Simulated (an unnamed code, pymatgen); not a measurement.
## NaLiMnO2: diffraction from a script

Aim: the powder lines of NaLiMnO2, from the structure by a short script. A made-up structure: cell and coordinates come from a PBEsol relaxation of a made-up starting structure.

Library: pymatgen 2026.9.24; kinematic powder X-ray diffraction, neutral independent atoms without anomalous dispersion, Lorentz-polarisation factor of an unpolarised beam without monochromator.

## Run 1: Cu Kα (mean) X-rays, λ = 1.54184 Å

sample.cif:

```cif
data_sample
_cell_length_a 3.32434
_cell_length_b 3.32434
_cell_length_c 5.92715
_cell_angle_alpha 90.0000
_cell_angle_beta 90.0000
_cell_angle_gamma 120.0000
_space_group_name_H-M_alt 'P3m1'
_space_group_IT_number 156
loop_
_space_group_symop_operation_xyz
  'x,y,z'
  '-y,x-y,z'
  '-x+y,-x,z'
  '-y,-x,z'
  '-x+y,y,z'
  'x,x-y,z'
loop_
_atom_site_label
_atom_site_type_symbol
_atom_site_fract_x
_atom_site_fract_y
_atom_site_fract_z
_atom_site_occupancy
  Mn1 Mn 0.000000 0.000000 0.37982 1
  Na1 Na 0.333333 0.666667 0.98050 1
  O1 O 0.000000 0.000000 0.71415 1
  O2 O 0.666667 0.333333 0.24894 1
  Li1 Li 0.666667 0.333333 0.67839 1
```

run.py:

```python
from pymatgen.analysis.diffraction.xrd import XRDCalculator
from pymatgen.core import Structure

s = Structure.from_file("sample.cif")
print(s.composition.formula, "|", len(s), "sites | density %.3f g/cm^3" % s.density)
calc = XRDCalculator(wavelength="CuKa")
pat = calc.get_pattern(s, two_theta_range=(5, 80))
print("two_theta,d_spacing,intensity,reflections")
for tt, d, i, hkls in zip(pat.x, pat.d_hkls, pat.y, pat.hkls):
    if i < 2:
        continue
    print(f"{tt:.3f},{d:.4f},{i:.2f}," + " ".join("(" + " ".join(map(str, h["hkl"])) + ")x%d" % h["multiplicity"] for h in hkls))
```

```console
$ python run.py
```

```text
Na1 Li1 Mn1 O2 | 5 sites | density 3.421 g/cm^3
two_theta,d_spacing,intensity,reflections
14.947,5.9272,50.76,(0 0 0 1)x2
30.156,2.9636,15.50,(0 0 0 2)x2
31.064,2.8790,41.09,(1 0 -1 0)x6
34.638,2.5896,100.00,(1 0 -1 1)x12
43.842,2.0650,47.73,(1 0 -1 2)x12
45.934,1.9757,11.11,(0 0 0 3)x2
55.266,1.6622,37.81,(2 -1 -1 0)x6
56.490,1.6290,29.08,(1 0 -1 3)x12
57.592,1.6004,7.15,(2 -1 -1 1)x12
64.251,1.4497,9.15,(2 -1 -1 2)x12
64.763,1.4395,3.91,(2 0 -2 0)x6
66.888,1.3988,12.45,(2 0 -2 1)x12
71.625,1.3175,10.33,(1 0 -1 4)x12
73.081,1.2948,8.78,(2 0 -2 2)x12
74.617,1.2719,13.14,(2 -1 -1 3)x12
```

It took 1.2 s on 4 threads of Arm Neoverse V2, on a shared host, peak memory 0.18 GiB.

15 lines are printed; the strongest is 101 at 34.64° (d = 2.590 Å).

## Run 2: Cu Kα (mean) X-rays, λ = 1.54184 Å

Contents of sample.cif:

```cif
data_sample
_cell_length_a 3.32438
_cell_length_b 3.32435
_cell_length_c 5.92723
_cell_angle_alpha 89.7135
_cell_angle_beta 90.5730
_cell_angle_gamma 120.0003
_space_group_name_H-M_alt 'P 1'
_space_group_IT_number 1
loop_
_space_group_symop_operation_xyz
  'x,y,z'
loop_
_atom_site_label
_atom_site_type_symbol
_atom_site_fract_x
_atom_site_fract_y
_atom_site_fract_z
_atom_site_occupancy
  Mn1 Mn 0.000000 0.000000 0.37982 1
  Na1 Na 0.333333 0.666667 0.98050 1
  O1 O 0.000000 0.000000 0.71415 1
  O2 O 0.666667 0.333333 0.24894 1
  Li1 Li 0.666667 0.333333 0.67839 1
```

```console
$ python run.py
```

```text
Na1 Li1 Mn1 O2 | 5 sites | density 3.421 g/cm^3
two_theta,d_spacing,intensity,reflections
14.947,5.9269,100.00,(0 0 0 1)x2
30.157,2.9635,30.54,(0 0 0 2)x2
31.064,2.8790,26.98,(0 1 -1 0)x2
31.065,2.8789,53.96,(1 0 -1 0)x4
34.518,2.5984,66.33,(1 0 -1 -1)x4
34.639,2.5896,65.68,(0 1 -1 1)x4
34.761,2.5808,65.02,(1 0 -1 1)x4
43.643,2.0739,31.80,(1 0 -1 -2)x4
43.843,2.0650,31.35,(0 1 -1 2)x4
44.043,2.0561,30.90,(1 0 -1 2)x4
45.935,1.9756,21.89,(0 0 0 3)x2
55.266,1.6622,49.66,(1 1 -2 0)x4
55.268,1.6621,24.83,(2 -1 -1 0)x2
56.243,1.6356,19.40,(1 0 -1 -3)x4
56.492,1.6290,6.44,(0 1 -1 3)x2
56.492,1.6290,12.66,(0 1 -1 -3)x2
56.740,1.6224,18.80,(1 0 -1 3)x4
57.431,1.6045,2.37,(2 -1 -1 -1)x2
57.511,1.6025,2.36,(1 -2 1 -1)x2
57.511,1.6025,2.36,(1 1 -2 -1)x2
57.675,1.5983,4.67,(1 1 -2 1)x4
57.758,1.5962,2.33,(2 -1 -1 1)x2
63.946,1.4559,3.05,(2 -1 -1 -2)x2
64.098,1.4528,6.06,(1 1 -2 -2)x4
64.405,1.4466,5.96,(1 1 -2 2)x4
64.560,1.4435,2.96,(2 -1 -1 2)x2
64.763,1.4395,2.57,(0 2 -2 0)x2
64.765,1.4394,5.14,(2 0 -2 0)x4
66.740,1.4016,8.24,(2 0 -2 -1)x4
66.888,1.3988,8.18,(0 2 -2 1)x4
67.040,1.3960,8.12,(2 0 -2 1)x4
71.336,1.3221,6.88,(1 0 -1 -4)x4
[... 9 lines left out ...]
```

Run time: 1.2 s on 4 threads of Arm Neoverse V2 (shared host), peak memory 0.18 GiB.

41 lines are printed; the strongest is 001 at 14.95° (d = 5.927 Å), with strain component xz (engineering shear), fractional coordinates held, strain = -0.01.

## Run 3: Cu Kα (mean) X-rays, λ = 1.54184 Å

Changes to sample.cif:

```diff
@@ -2,6 +2,6 @@
-_cell_length_a 3.32438
-_cell_length_b 3.32435
-_cell_length_c 5.92723
-_cell_angle_alpha 89.7135
-_cell_angle_beta 90.5730
-_cell_angle_gamma 120.0003
+_cell_length_a 3.32472
+_cell_length_b 3.32443
+_cell_length_c 5.92782
+_cell_angle_alpha 89.1407
+_cell_angle_beta 91.7187
+_cell_angle_gamma 120.0028
```

```console
$ python run.py
```

```text
Na1 Li1 Mn1 O2 | 5 sites | density 3.422 g/cm^3
two_theta,d_spacing,intensity,reflections
14.952,5.9252,100.00,(0 0 0 1)x2
30.166,2.9626,30.54,(0 0 0 2)x2
31.064,2.8790,27.00,(0 1 -1 0)x2
31.072,2.8782,26.98,(1 0 -1 0)x2
31.072,2.8782,26.98,(1 -1 0 0)x2
34.281,2.6158,39.28,(1 0 -1 -1)x2
34.281,2.6158,28.40,(1 -1 0 -1)x2
34.641,2.5895,27.63,(0 1 -1 -1)x2
34.641,2.5895,38.08,(0 1 -1 1)x2
35.011,2.5629,26.86,(1 0 -1 1)x2
35.011,2.5629,36.89,(1 -1 0 1)x2
43.253,2.0917,32.14,(1 0 -1 -2)x2
43.849,2.0647,30.78,(0 1 -1 2)x2
44.451,2.0381,29.48,(1 -1 0 2)x2
45.950,1.9751,21.88,(0 0 0 3)x2
55.271,1.6620,24.84,(1 1 -2 0)x2
55.271,1.6620,24.84,(1 -2 1 0)x2
55.286,1.6616,24.82,(2 -1 -1 0)x2
55.759,1.6486,6.76,(1 0 -1 -3)x2
55.760,1.6486,13.26,(1 -1 0 -3)x2
56.504,1.6286,12.66,(0 1 -1 -3)x2
56.504,1.6286,6.44,(0 1 -1 3)x2
57.121,1.6125,2.41,(2 -1 -1 -1)x2
57.252,1.6091,12.08,(1 0 -1 3)x2
57.252,1.6091,6.14,(1 -1 0 3)x2
57.353,1.6065,2.38,(1 1 -2 -1)x2
57.353,1.6065,2.38,(1 -2 1 -1)x2
57.844,1.5941,2.32,(1 1 -2 1)x2
57.844,1.5941,2.32,(1 -2 1 1)x2
58.104,1.5876,2.28,(2 -1 -1 1)x2
63.350,1.4681,3.15,(2 -1 -1 -2)x2
63.799,1.4589,3.08,(1 1 -2 -2)x2
[... 28 lines left out ...]
```

Time and hardware: 1.2 s on 4 threads of Arm Neoverse V2, on a shared host, peak memory 0.18 GiB.

60 lines are printed; the strongest is 001 at 14.95° (d = 5.925 Å), with strain component xz (engineering shear), fractional coordinates held, strain = -0.03.

## Run 4: Cu Kα (mean) X-rays, λ = 1.54184 Å

sample.cif:

```cif
data_sample
_cell_length_a 3.35758
_cell_length_b 3.35758
_cell_length_c 5.98642
_cell_angle_alpha 90.0000
_cell_angle_beta 90.0000
_cell_angle_gamma 120.0000
_space_group_name_H-M_alt 'P3m1'
_space_group_IT_number 156
loop_
_space_group_symop_operation_xyz
  'x,y,z'
  '-y,x-y,z'
  '-x+y,-x,z'
  '-y,-x,z'
  '-x+y,y,z'
  'x,x-y,z'
loop_
_atom_site_label
_atom_site_type_symbol
_atom_site_fract_x
_atom_site_fract_y
_atom_site_fract_z
_atom_site_occupancy
  Mn1 Mn 0.000000 0.000000 0.37982 1
  Na1 Na 0.333333 0.666667 0.98050 1
  O1 O 0.000000 0.000000 0.71415 1
  O2 O 0.666667 0.333333 0.24894 1
  Li1 Li 0.666667 0.333333 0.67839 1
```

```console
$ python run.py
```

```text
Na1 Li1 Mn1 O2 | 5 sites | density 3.320 g/cm^3
two_theta,d_spacing,intensity,reflections
14.798,5.9864,50.43,(0 0 0 1)x2
29.850,2.9932,15.48,(0 0 0 2)x2
30.749,2.9077,41.06,(1 0 -1 0)x6
34.285,2.6155,100.00,(1 0 -1 1)x12
43.386,2.0856,47.91,(1 0 -1 2)x12
45.453,1.9955,11.16,(0 0 0 3)x2
54.673,1.6788,38.14,(2 -1 -1 0)x6
55.881,1.6453,29.36,(1 0 -1 3)x12
56.970,1.6164,7.20,(2 -1 -1 1)x12
63.540,1.4642,9.21,(2 -1 -1 2)x12
64.045,1.4539,3.95,(2 0 -2 0)x6
66.140,1.4128,12.56,(2 0 -2 1)x12
70.808,1.3307,10.41,(1 0 -1 4)x12
72.242,1.3078,8.85,(2 0 -2 2)x12
73.755,1.2846,13.25,(2 -1 -1 3)x12
```

Run time: 1.2 s on 4 threads of Arm Neoverse V2, on a shared host, peak memory 0.18 GiB.

15 lines are printed; the strongest is 101 at 34.28° (d = 2.615 Å), with all axes scaled by 1.01.

## Run 5

run.py:

```python
from pymatgen.analysis.diffraction.xrd import XRDCalculator
from pymatgen.core import Lattice, Structure

s = Structure.from_spacegroup(
    "P3m1", Lattice.hexagonal(3.32434, 5.92715),
    ["Mn", "Na", "O", "O", "Li"],
    [[0, 0, 0.37982],
     [1/3, 2/3, 0.9805],
     [0, 0, 0.71415],
     [2/3, 1/3, 0.24894],
     [2/3, 1/3, 0.67839]], tol=1e-3)
print(s.composition.formula, "|", len(s), "sites | density %.3f g/cm^3" % s.density)
calc = XRDCalculator(wavelength=0.154, debye_waller_factors={"Mn": 0.54, "Na": 0.49, "O": 0.53, "Li": 0.58})
pat = calc.get_pattern(s, two_theta_range=(10, 90))
rows = sorted(zip(pat.y, pat.x, pat.d_hkls, pat.hkls), key=lambda r: -r[0])[:25]
print("the strongest lines\n     I   2theta       d  hkl")
for i, tt, d, hkls in rows:
    print("%6.1f %8.3f %7.4f  " % (i, tt, d) + " ".join("(" + " ".join(map(str, h["hkl"])) + ")x%d" % h["multiplicity"] for h in hkls))
```

```console
$ python run.py
```

```text
Na1 Li1 Mn1 O2 | 5 sites | density 3.421 g/cm^3
the strongest lines
     I   2theta       d  hkl
 100.0   10.073  0.8771  (3 -1 -2 4)x24
  64.5   10.235  0.8632  (3 0 -3 3)x12
  63.3   12.086  0.7314  (3 -1 -2 6)x24
  56.9   11.168  0.7913  (4 -1 -3 1)x24
  55.0   11.940  0.7403  (4 -1 -3 3)x24
  52.9   10.632  0.8311  (4 -2 -2 0)x6
  52.8   10.849  0.8145  (2 0 -2 6)x12
  51.3   11.024  0.8016  (3 -1 -2 5)x24
  47.5   11.464  0.7710  (4 -1 -3 2)x24
  37.9   11.715  0.7545  (2 -1 -1 7)x12
  36.2   11.537  0.7661  (4 -2 -2 3)x12
  34.8   12.578  0.7029  (4 -1 -3 4)x24
  32.7   10.405  0.8492  (2 -1 -1 6)x12
  30.0   14.246  0.6210  (4 -1 -3 6)x24
  28.3   14.080  0.6282  (5 -1 -4 0)x12
  25.9   14.122  0.6264  (5 -2 -3 3)x24
  23.7   13.473  0.6564  (5 -2 -3 1)x24
  23.1   14.779  0.5987  (5 -1 -4 3)x24
  21.2   11.044  0.8002  (4 -2 -2 2)x12
  21.2   13.354  0.6623  (4 -1 -3 5)x24
  20.7   13.720  0.6447  (5 -2 -3 2)x24
  20.1   15.710  0.5634  (3 -1 -2 9)x24
  19.5   11.851  0.7459  (3 0 -3 5)x12
  19.3   11.068  0.7985  (4 -1 -3 0)x12
  18.8   13.067  0.6767  (2 -1 -1 8)x12
```

Time and hardware: 2.8 s on 4 threads of Arm Neoverse V2, with other jobs on the host, peak memory 0.26 GiB.

What went wrong?

The fault: wavelength typed in nm, read as angstrom. Wavelengths are read in Å: 0.154 nm is 1.54 Å. At a tenth of the wavelength every line of note sits under 10° and the range holds only very high orders. This output isn't the pattern of the compound under the conditions meant.

**Reading.** The cell of run 1 is trigonal, P3m1. In the true structure no condition holds for general hkl: the lattice is primitive. The space group sets no further condition on zones or rows. Absences alone leave P3, P-3, P312, P321, P3m1, P31m, P-31m, P-3m1, P6, P-6, P6/m, P622, P6mm, P-6m2, P-62m and P6/mmm; intensities must choose among them. pymatgen writes hexagonal indices with four numbers and prints one member of each family of equal d, which need not be the member that the centring allows; its multiplicities count absent members too.

[Logs are printed without paths, hosts, clocks, repeated set-up lines and the standing remarks that a program may print on its own settings, such as how far it seeks lower states.]

[A formula made up here can match a known compound.]
